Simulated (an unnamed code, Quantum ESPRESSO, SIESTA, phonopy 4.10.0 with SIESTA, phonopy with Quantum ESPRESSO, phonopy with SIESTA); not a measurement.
# MgPbS3 (Pm-3m): converging finite-displacement phonons, part 2 of 3

Aim: how the phonons of MgPbS3 (Pm-3m) from displaced cells move with one setting, and at what cost.

Quantum ESPRESSO 7.5; DFT LDA, plane waves, GBRV ultrasoft pseudopotentials (first level; the others are named where they enter).

So far, highest optical zone-centre mode (no LO-TO term) (cm⁻¹): step 5 (force constants by phonopy, Quantum ESPRESSO LDA (own cell)) 367.

The structure was built from a prototype and need not be the compound's stable phase.

### 7. From forces to phonons, smearing 0.1 eV

Level of this step: DFT LDA, numerical atomic orbitals (DZP), PseudoDojo norm-conserving pseudopotentials converted to PSML (phonopy 4.10.0 with SIESTA).

Input file phonons.py:

```python
import numpy as np
import phonopy

ph = phonopy.load('phonopy_disp.yaml', produce_fc=False, is_nac=False)
f = np.load('forces.npy')
ph.forces = f - f.mean(axis=1, keepdims=True)
ph.produce_force_constants()
ph.symmetrize_force_constants()
ph.run_qpoints([[0, 0, 0]])
print('THz', np.round(ph.qpoints.frequencies[0], 3))
ph.set_irreps([0, 0, 0], degeneracy_tolerance=0.05)
ph.show_irreps()
```

Launch:

```bash
> python phonons.py
```

Log:

```text
THz [-5.645 -5.645 -5.645 -5.567 -5.567 -5.567 -1.259 -1.259 -1.259 -0.
 -0.     0.    11.743 11.743 11.743]

-------------------------------
  Irreducible representations
-------------------------------
q-point: [0. 0. 0.]
Point group: m-3m
Point group at q-point: m-3m

Original rotation matrices:

     1         2         3         4         5         6
 --------  --------  --------  --------  --------  --------
  1  0  0  -1  0  0   0 -1  0   0  1  0  -1  0  0   1  0  0
  0  1  0   0 -1  0   1  0  0  -1  0  0   0 -1  0   0  1  0
  0  0  1   0  0 -1   0  0  1   0  0 -1   0  0  1   0  0 -1

     7         8         9        10        11        12
 --------  --------  --------  --------  --------  --------
[...]
13        14        15        16        17        18
 --------  --------  --------  --------  --------  --------
[...]
37        38        39        40        41        42
[...]
43        44        45        46        47        48
[...]
Transformation matrix:

 1.000  0.000  0.000
 0.000  1.000  0.000
[...]
C2        sgd       C3        S6        C4        S4
[...]
C3        S6        C2        sgd       C3        S6
[...]
C4        S4        C3        S6        C4        S4
[...]
C3        S6        C2        sgd       C3        S6
 --------  --------  --------  --------  --------  --------
[...]
C2        sgd       C3        S6        C4        S4
 --------  --------  --------  --------  --------  --------
[...]
0  0 -1   0  0  1   0  0 -1   0  0  1   0  0 -1   0  0  1
  0 -1  0   0  1  0  -1  0  0   1  0  0   0  1  0   0 -1  0

Character table:

  1 (  -5.645): T1u
    ( 3,   0.0) ( 3, 180.0) ( 1,   0.0) ( 1, 180.0) ( 1, 180.0) ( 1,   0.0)
    ( 1,   0.0) ( 1, 180.0) ( 1, 180.0) ( 1,   0.0) ( 1, 180.0) ( 1,   0.0)
    ( 1, 180.0) ( 1,   0.0) ( 1, 180.0) ( 1,   0.0) ( 0,   0.0) ( 0,   0.0)
[...]
4 (  -5.567): T2u
[...]
7 (  -1.259): T1u
[...]
10 (  -0.000): T1u
[...]
13 (  11.743): T1u
[...]
( 0,   0.0) ( 0,   0.0) ( 1, 180.0) ( 1,   0.0) ( 0,   0.0) ( 0,   0.0)
    ( 1, 180.0) ( 1,   0.0) ( 0,   0.0) ( 0,   0.0) ( 1,   0.0) ( 1, 180.0)
```

The highest optical mode goes from 367 cm⁻¹ in the first run to 392 cm⁻¹ in the same cell.

### 8. Side by side: Quantum ESPRESSO LDA GBRV ultrasoft 45 (own cell) and SIESTA LDA DZP, width 0.1 eV

Both runs label their modes, so like is set beside like.

Worked out from the results:

```
root-mean-square difference : 18.77 cm⁻¹
largest difference          : 25.42 cm⁻¹
```

Optical modes, paired by symmetry label. Frequencies side by side, by row:

```
q (reciprocal lattice)  mode  Quantum ESPRESSO LDA GBRV ultrasoft 45 (own cell) (cm⁻¹)  SIESTA LDA DZP, width 0.1 eV (cm⁻¹)
                 0 0 0     1                                                      -200                               -188.3
                 0 0 0     2                                                      -200                               -188.3
                 0 0 0     3                                                      -200                               -188.3
                 0 0 0     4                                                    -183.7                               -185.7
                 0 0 0     5                                                    -183.7                               -185.7
                 0 0 0     6                                                    -183.7                               -185.7
                 0 0 0     7                                                    -16.59                               -42.01
                 0 0 0     8                                                    -16.59                               -42.01
                 0 0 0     9                                                    -16.59                               -42.01
                 0 0 0    13                                                     366.8                                391.7
                 0 0 0    14                                                     366.8                                391.7
                 0 0 0    15                                                     366.8                                391.7
```

The largest difference on the solved modes is 25.4 cm⁻¹, 6.9 % of the first level's highest frequency, on a mode that goes from 17i to 42i cm⁻¹.

### 9. Displaced cells, smearing 0.02 eV

Input file forces.py:

```python
import os
import numpy as np
from ase.io import read, write
from ase.units import Rydberg
from ase.calculators.siesta import Siesta
from ase.calculators.siesta.parameters import Species
from glob import glob

def calculator(label):
    return Siesta(label='siesta', directory=label, command='mpirun -n 4 siesta < PREFIX.fdf > PREFIX.out', xc='PW92', basis_set='DZP',
                  energy_shift=0.002 * Rydberg, mesh_cutoff=800 * Rydberg, spin='non-polarized', pseudo_path=os.path.abspath('pseudo'), symlink_pseudos=True,
                  species=[Species(symbol=e, basis_set='DZP', pseudopotential=e + '.psml') for e in ['Mg', 'Pb', 'S']],
                  fdf_arguments={'kgrid.MonkhorstPack': ['8 0 0 0.0', '0 8 0 0.0', '0 0 8 0.0'], 'SCF.DM.Tolerance': 1e-6, 'MaxSCFIterations': 200, 'SCF.MustConverge': True,
                                 'ElectronicTemperature': '0.02 eV', 'SCF.Mixer.Weight': 0.2, 'SCF.Mixer.History': 8, 'Diag.ParallelOverK': True,
                                 'Grid.CellSampling': ['0.5 0.5 0.0', '0.5 0.0 0.5', '0.0 0.5 0.5']})

forces = []
for name in sorted(glob('POSCAR-*')):
    atoms = read(name, format='vasp')
    atoms.calc = calculator(name.replace('POSCAR', 'disp'))
    forces.append(atoms.get_forces())
    print(name, 'energy', round(atoms.get_potential_energy(), 6), 'eV  largest force', round(float(abs(forces[-1]).max()), 5), 'eV/A', flush=True)
np.save('forces.npy', np.array(forces))
```

Input file POSCAR:

```
Mg Pb S 
 1.0000000000000000
     5.0299794999999987    0.0000000000000000    0.0000000000000000
     0.0000000000000000    5.0299794999999987    0.0000000000000000
     0.0000000000000000    0.0000000000000000    5.0299794999999987
 Mg  Pb  S  
   1   1   3
Direct
  0.0000000000000000  0.0000000000000000  0.0000000000000000
  0.5000000000000000  0.5000000000000000  0.5000000000000000
  0.5000000000000000  0.5000000000000000  0.0000000000000000
  0.5000000000000000  0.0000000000000000  0.5000000000000000
  0.0000000000000000  0.5000000000000000  0.5000000000000000
```

Input file displace.py:

```python
import phonopy
from phonopy.interface.calculator import read_crystal_structure, write_supercells_with_displacements

cell, info = read_crystal_structure('POSCAR', interface_mode='vasp')
ph = phonopy.Phonopy(cell, supercell_matrix=[1, 1, 1], primitive_matrix='P')
ph.generate_displacements(distance=0.02)
write_supercells_with_displacements('vasp', ph.supercell, ph.supercells_with_displacements)
ph.save('phonopy_disp.yaml')
print(len(ph.supercells_with_displacements), 'displaced supercells of', len(ph.supercell), 'atoms')
```

Launch:

```bash
> python displace.py
> python forces.py
```

Log:

```text
POSCAR-001 energy -4424.8239 eV  largest force 0.03708 eV/A
POSCAR-002 energy -4424.821652 eV  largest force 0.25544 eV/A
POSCAR-003 energy -4424.822356 eV  largest force 0.2292 eV/A
```

The largest force components lie between 0.037 and 0.26 eV/Å.

### 10. From forces to phonons, smearing 0.02 eV

phonons.py is that of step 7.

Launch:

```bash
> python phonons.py
```

Log:

```text
THz [-6.668 -6.668 -6.668 -5.637 -5.637 -5.637 -1.245 -1.245 -1.245 -0.
 -0.     0.    11.741 11.741 11.741]

-------------------------------
  Irreducible representations
-------------------------------
q-point: [0. 0. 0.]
Point group: m-3m
Point group at q-point: m-3m

Original rotation matrices:

     1         2         3         4         5         6
 --------  --------  --------  --------  --------  --------
  1  0  0  -1  0  0   0 -1  0   0  1  0  -1  0  0   1  0  0
  0  1  0   0 -1  0   1  0  0  -1  0  0   0 -1  0   0  1  0
  0  0  1   0  0 -1   0  0  1   0  0 -1   0  0  1   0  0 -1

     7         8         9        10        11        12
 --------  --------  --------  --------  --------  --------
[...]
13        14        15        16        17        18
 --------  --------  --------  --------  --------  --------
[...]
37        38        39        40        41        42
[...]
43        44        45        46        47        48
[...]
Transformation matrix:

 1.000  0.000  0.000
 0.000  1.000  0.000
[...]
C2        sgd       C3        S6        C4        S4
[...]
C3        S6        C2        sgd       C3        S6
[...]
C4        S4        C3        S6        C4        S4
[...]
C3        S6        C2        sgd       C3        S6
 --------  --------  --------  --------  --------  --------
[...]
C2        sgd       C3        S6        C4        S4
 --------  --------  --------  --------  --------  --------
[...]
0  0 -1   0  0  1   0  0 -1   0  0  1   0  0 -1   0  0  1
  0 -1  0   0  1  0  -1  0  0   1  0  0   0  1  0   0 -1  0

Character table:

  1 (  -6.668): T2u
    ( 3,   0.0) ( 3, 180.0) ( 1, 180.0) ( 1,   0.0) ( 1, 180.0) ( 1,   0.0)
    ( 1, 180.0) ( 1,   0.0) ( 1, 180.0) ( 1,   0.0) ( 1,   0.0) ( 1, 180.0)
    ( 1, 180.0) ( 1,   0.0) ( 1,   0.0) ( 1, 180.0) ( 0,   0.0) ( 0,   0.0)
[...]
4 (  -5.637): T1u
[...]
7 (  -1.245): T1u
[...]
10 (  -0.000): T1u
[...]
13 (  11.741): T1u
[...]
( 0,   0.0) ( 0,   0.0) ( 1, 180.0) ( 1,   0.0) ( 0,   0.0) ( 0,   0.0)
    ( 1, 180.0) ( 1,   0.0) ( 0,   0.0) ( 0,   0.0) ( 1,   0.0) ( 1, 180.0)
```

The highest optical mode goes from 367 cm⁻¹ in the first run to 392 cm⁻¹ in the same cell.

### 11. The two compared: Quantum ESPRESSO LDA GBRV ultrasoft 45 (own cell) and SIESTA LDA DZP, width 0.02 eV

Worked out from the results:

- root-mean-square difference: 26.84 cm⁻¹
- largest difference: 38.7 cm⁻¹

Optical modes, paired by symmetry label. Frequencies side by side, by row:

```csv
q (reciprocal lattice),mode,Quantum ESPRESSO LDA GBRV ultrasoft 45 (own cell) (cm⁻¹),"SIESTA LDA DZP, width 0.02 eV (cm⁻¹)"
0 0 0,1,-200,-188
0 0 0,2,-200,-188
0 0 0,3,-200,-188
0 0 0,4,-183.7,-222.4
0 0 0,5,-183.7,-222.4
0 0 0,6,-183.7,-222.4
0 0 0,7,-16.59,-41.53
0 0 0,8,-16.59,-41.53
0 0 0,9,-16.59,-41.53
0 0 0,13,366.8,391.6
0 0 0,14,366.8,391.6
0 0 0,15,366.8,391.6
```

The largest difference on the solved modes is 38.7 cm⁻¹, 11 % of the first level's highest frequency, on a mode that goes from 184i to 222i cm⁻¹.

### 12. Forces on displaced atoms, smearing 0.05 eV

Changes to forces.py since step 9:

```diff
@@ -13,3 +13,3 @@
                   fdf_arguments={'kgrid.MonkhorstPack': ['8 0 0 0.0', '0 8 0 0.0', '0 0 8 0.0'], 'SCF.DM.Tolerance': 1e-6, 'MaxSCFIterations': 200, 'SCF.MustConverge': True,
-                                 'ElectronicTemperature': '0.02 eV', 'SCF.Mixer.Weight': 0.2, 'SCF.Mixer.History': 8, 'Diag.ParallelOverK': True,
+                                 'ElectronicTemperature': '0.05 eV', 'SCF.Mixer.Weight': 0.2, 'SCF.Mixer.History': 8, 'Diag.ParallelOverK': True,
                                  'Grid.CellSampling': ['0.5 0.5 0.0', '0.5 0.0 0.5', '0.0 0.5 0.5']})
```

POSCAR is that of step 9.

displace.py is that of step 9.

Launch:

```bash
> python displace.py
> python forces.py
```

Log:

```text
POSCAR-001 energy -4424.816626 eV  largest force 0.03729 eV/A
POSCAR-002 energy -4424.814383 eV  largest force 0.25532 eV/A
POSCAR-003 energy -4424.815 eV  largest force 0.22951 eV/A
```

The largest force components lie between 0.037 and 0.26 eV/Å.

### 13. From forces to phonons, smearing 0.05 eV

phonons.py is that of step 10.

Launch:

```bash
> python phonons.py
```

Log:

```text
THz [-5.99  -5.99  -5.99  -5.654 -5.654 -5.654 -1.245 -1.245 -1.245 -0.
 -0.     0.    11.748 11.748 11.748]

-------------------------------
  Irreducible representations
-------------------------------
q-point: [0. 0. 0.]
Point group: m-3m
Point group at q-point: m-3m

Original rotation matrices:

     1         2         3         4         5         6
 --------  --------  --------  --------  --------  --------
  1  0  0  -1  0  0   0 -1  0   0  1  0  -1  0  0   1  0  0
  0  1  0   0 -1  0   1  0  0  -1  0  0   0 -1  0   0  1  0
  0  0  1   0  0 -1   0  0  1   0  0 -1   0  0  1   0  0 -1

     7         8         9        10        11        12
 --------  --------  --------  --------  --------  --------
[...]
13        14        15        16        17        18
 --------  --------  --------  --------  --------  --------
[...]
37        38        39        40        41        42
[...]
43        44        45        46        47        48
[...]
Transformation matrix:

 1.000  0.000  0.000
 0.000  1.000  0.000
[...]
C2        sgd       C3        S6        C4        S4
[...]
C3        S6        C2        sgd       C3        S6
[...]
C4        S4        C3        S6        C4        S4
[...]
C3        S6        C2        sgd       C3        S6
 --------  --------  --------  --------  --------  --------
[...]
C2        sgd       C3        S6        C4        S4
 --------  --------  --------  --------  --------  --------
[...]
0  0 -1   0  0  1   0  0 -1   0  0  1   0  0 -1   0  0  1
  0 -1  0   0  1  0  -1  0  0   1  0  0   0  1  0   0 -1  0

Character table:

  1 (  -5.990): T2u
    ( 3,   0.0) ( 3, 180.0) ( 1, 180.0) ( 1,   0.0) ( 1, 180.0) ( 1,   0.0)
    ( 1, 180.0) ( 1,   0.0) ( 1, 180.0) ( 1,   0.0) ( 1,   0.0) ( 1, 180.0)
    ( 1, 180.0) ( 1,   0.0) ( 1,   0.0) ( 1, 180.0) ( 0,   0.0) ( 0,   0.0)
[...]
4 (  -5.654): T1u
[...]
7 (  -1.245): T1u
[...]
10 (  -0.000): T1u
[...]
13 (  11.748): T1u
[...]
( 0,   0.0) ( 0,   0.0) ( 1, 180.0) ( 1,   0.0) ( 0,   0.0) ( 0,   0.0)
    ( 1, 180.0) ( 1,   0.0) ( 0,   0.0) ( 0,   0.0) ( 1,   0.0) ( 1, 180.0)
```

The highest optical mode goes from 367 cm⁻¹ in the first run to 392 cm⁻¹ in the same cell.

### 14. Side by side: Quantum ESPRESSO LDA GBRV ultrasoft 45 (own cell) and SIESTA LDA DZP, width 0.05 eV

Numbers from this step:

* root-mean-square difference: 20.27 cm⁻¹
* largest difference: 25.12 cm⁻¹

Optical modes, paired by symmetry label. Frequencies side by side, by row:

| q (reciprocal lattice) | mode | Quantum ESPRESSO LDA GBRV ultrasoft 45 (own cell) (cm⁻¹) | SIESTA LDA DZP, width 0.05 eV (cm⁻¹) |
| --- | --- | --- | --- |
| 0 0 0 | 1 | -200 | -188.6 |
| 0 0 0 | 2 | -200 | -188.6 |
| 0 0 0 | 3 | -200 | -188.6 |
| 0 0 0 | 4 | -183.7 | -199.8 |
| 0 0 0 | 5 | -183.7 | -199.8 |
| 0 0 0 | 6 | -183.7 | -199.8 |
| 0 0 0 | 7 | -16.59 | -41.54 |
| 0 0 0 | 8 | -16.59 | -41.54 |
| 0 0 0 | 9 | -16.59 | -41.54 |
| 0 0 0 | 13 | 366.8 | 391.9 |
| 0 0 0 | 14 | 366.8 | 391.9 |
| 0 0 0 | 15 | 366.8 | 391.9 |

The largest difference on the solved modes is 25.1 cm⁻¹, 6.8 % of the first level's highest frequency, on a mode that goes from 367 to 392 cm⁻¹.

### 15. Forces on displaced atoms, smearing 0.2 eV

Changes to forces.py since step 12:

```diff
@@ -13,3 +13,3 @@
                   fdf_arguments={'kgrid.MonkhorstPack': ['8 0 0 0.0', '0 8 0 0.0', '0 0 8 0.0'], 'SCF.DM.Tolerance': 1e-6, 'MaxSCFIterations': 200, 'SCF.MustConverge': True,
-                                 'ElectronicTemperature': '0.05 eV', 'SCF.Mixer.Weight': 0.2, 'SCF.Mixer.History': 8, 'Diag.ParallelOverK': True,
+                                 'ElectronicTemperature': '0.2 eV', 'SCF.Mixer.Weight': 0.2, 'SCF.Mixer.History': 8, 'Diag.ParallelOverK': True,
                                  'Grid.CellSampling': ['0.5 0.5 0.0', '0.5 0.0 0.5', '0.0 0.5 0.5']})
```

POSCAR is that of step 12.

displace.py is that of step 12.

Launch:

```bash
> python displace.py
> python forces.py
```

Log:

```text
POSCAR-001 energy -4424.640639 eV  largest force 0.03529 eV/A
POSCAR-002 energy -4424.638405 eV  largest force 0.25824 eV/A
POSCAR-003 energy -4424.638927 eV  largest force 0.22919 eV/A
```

The largest force components lie between 0.035 and 0.26 eV/Å.

### 16. Force constants by phonopy, smearing 0.2 eV

phonons.py is that of step 13.

Launch:

```bash
> python phonons.py
```

Log:

```text
THz [-5.54  -5.54  -5.54  -5.102 -5.102 -5.102 -1.301 -1.301 -1.301 -0.
 -0.     0.    11.743 11.743 11.743]

-------------------------------
  Irreducible representations
-------------------------------
q-point: [0. 0. 0.]
Point group: m-3m
Point group at q-point: m-3m

Original rotation matrices:

     1         2         3         4         5         6
 --------  --------  --------  --------  --------  --------
  1  0  0  -1  0  0   0 -1  0   0  1  0  -1  0  0   1  0  0
  0  1  0   0 -1  0   1  0  0  -1  0  0   0 -1  0   0  1  0
  0  0  1   0  0 -1   0  0  1   0  0 -1   0  0  1   0  0 -1

     7         8         9        10        11        12
 --------  --------  --------  --------  --------  --------
[...]
13        14        15        16        17        18
 --------  --------  --------  --------  --------  --------
[...]
37        38        39        40        41        42
[...]
43        44        45        46        47        48
[...]
Transformation matrix:

 1.000  0.000  0.000
 0.000  1.000  0.000
[...]
C2        sgd       C3        S6        C4        S4
[...]
C3        S6        C2        sgd       C3        S6
[...]
C4        S4        C3        S6        C4        S4
[...]
C3        S6        C2        sgd       C3        S6
 --------  --------  --------  --------  --------  --------
[...]
C2        sgd       C3        S6        C4        S4
 --------  --------  --------  --------  --------  --------
[...]
0  0 -1   0  0  1   0  0 -1   0  0  1   0  0 -1   0  0  1
  0 -1  0   0  1  0  -1  0  0   1  0  0   0  1  0   0 -1  0

Character table:

  1 (  -5.540): T1u
    ( 3,   0.0) ( 3, 180.0) ( 1,   0.0) ( 1, 180.0) ( 1, 180.0) ( 1,   0.0)
    ( 1,   0.0) ( 1, 180.0) ( 1, 180.0) ( 1,   0.0) ( 1, 180.0) ( 1,   0.0)
    ( 1, 180.0) ( 1,   0.0) ( 1, 180.0) ( 1,   0.0) ( 0,   0.0) ( 0,   0.0)
[...]
4 (  -5.102): T2u
[...]
7 (  -1.301): T1u
[...]
10 (  -0.000): T1u
[...]
13 (  11.743): T1u
[...]
( 0,   0.0) ( 0,   0.0) ( 1, 180.0) ( 1,   0.0) ( 0,   0.0) ( 0,   0.0)
    ( 1, 180.0) ( 1,   0.0) ( 0,   0.0) ( 0,   0.0) ( 1,   0.0) ( 1, 180.0)
```

The highest optical mode goes from 367 cm⁻¹ in the first run to 392 cm⁻¹ in the same cell.

### 17. Side by side: Quantum ESPRESSO LDA GBRV ultrasoft 45 (own cell) and SIESTA LDA DZP, width 0.2 eV

Worked out from the results:

```
root-mean-square difference : 20.96 cm⁻¹
largest difference          : 26.79 cm⁻¹
```

Optical modes, paired by symmetry label. Frequencies side by side, by row:

```
q (reciprocal lattice)  mode  Quantum ESPRESSO LDA GBRV ultrasoft 45 (own cell) (cm⁻¹)  SIESTA LDA DZP, width 0.2 eV (cm⁻¹)
                 0 0 0     1                                                      -200                               -184.8
                 0 0 0     2                                                      -200                               -184.8
                 0 0 0     3                                                      -200                               -184.8
                 0 0 0     4                                                    -183.7                               -170.2
                 0 0 0     5                                                    -183.7                               -170.2
                 0 0 0     6                                                    -183.7                               -170.2
                 0 0 0     7                                                    -16.59                               -43.38
                 0 0 0     8                                                    -16.59                               -43.38
                 0 0 0     9                                                    -16.59                               -43.38
                 0 0 0    13                                                     366.8                                391.7
                 0 0 0    14                                                     366.8                                391.7
                 0 0 0    15                                                     366.8                                391.7
```

The largest difference on the solved modes is 26.8 cm⁻¹, 7.3 % of the first level's highest frequency, on a mode that goes from 17i to 43i cm⁻¹.

### 18. Displaced cells, smearing 0.4 eV

Changes to forces.py since step 15:

```diff
@@ -13,3 +13,3 @@
                   fdf_arguments={'kgrid.MonkhorstPack': ['8 0 0 0.0', '0 8 0 0.0', '0 0 8 0.0'], 'SCF.DM.Tolerance': 1e-6, 'MaxSCFIterations': 200, 'SCF.MustConverge': True,
-                                 'ElectronicTemperature': '0.2 eV', 'SCF.Mixer.Weight': 0.2, 'SCF.Mixer.History': 8, 'Diag.ParallelOverK': True,
+                                 'ElectronicTemperature': '0.4 eV', 'SCF.Mixer.Weight': 0.2, 'SCF.Mixer.History': 8, 'Diag.ParallelOverK': True,
                                  'Grid.CellSampling': ['0.5 0.5 0.0', '0.5 0.0 0.5', '0.0 0.5 0.5']})
```

POSCAR is that of step 15.

displace.py is that of step 15.

Launch:

```bash
> python displace.py
> python forces.py
```

Log:

```text
POSCAR-001 energy -4424.160961 eV  largest force 0.02987 eV/A
POSCAR-002 energy -4424.158692 eV  largest force 0.26375 eV/A
POSCAR-003 energy -4424.159209 eV  largest force 0.22987 eV/A
```

The largest force components lie between 0.030 and 0.26 eV/Å.

[end of part 2 of 3]

[Host names and launcher messages were left out of these logs when they were recorded.]

[Logs are printed without paths, hosts, clocks, repeated set-up lines and the standing remarks that a program may print on its own settings, such as how far it seeks lower states.]

[Hosts, paths, dates, database ids (printed as entryN), source tags and the programs' standing remarks are cut or masked in the printed files.]
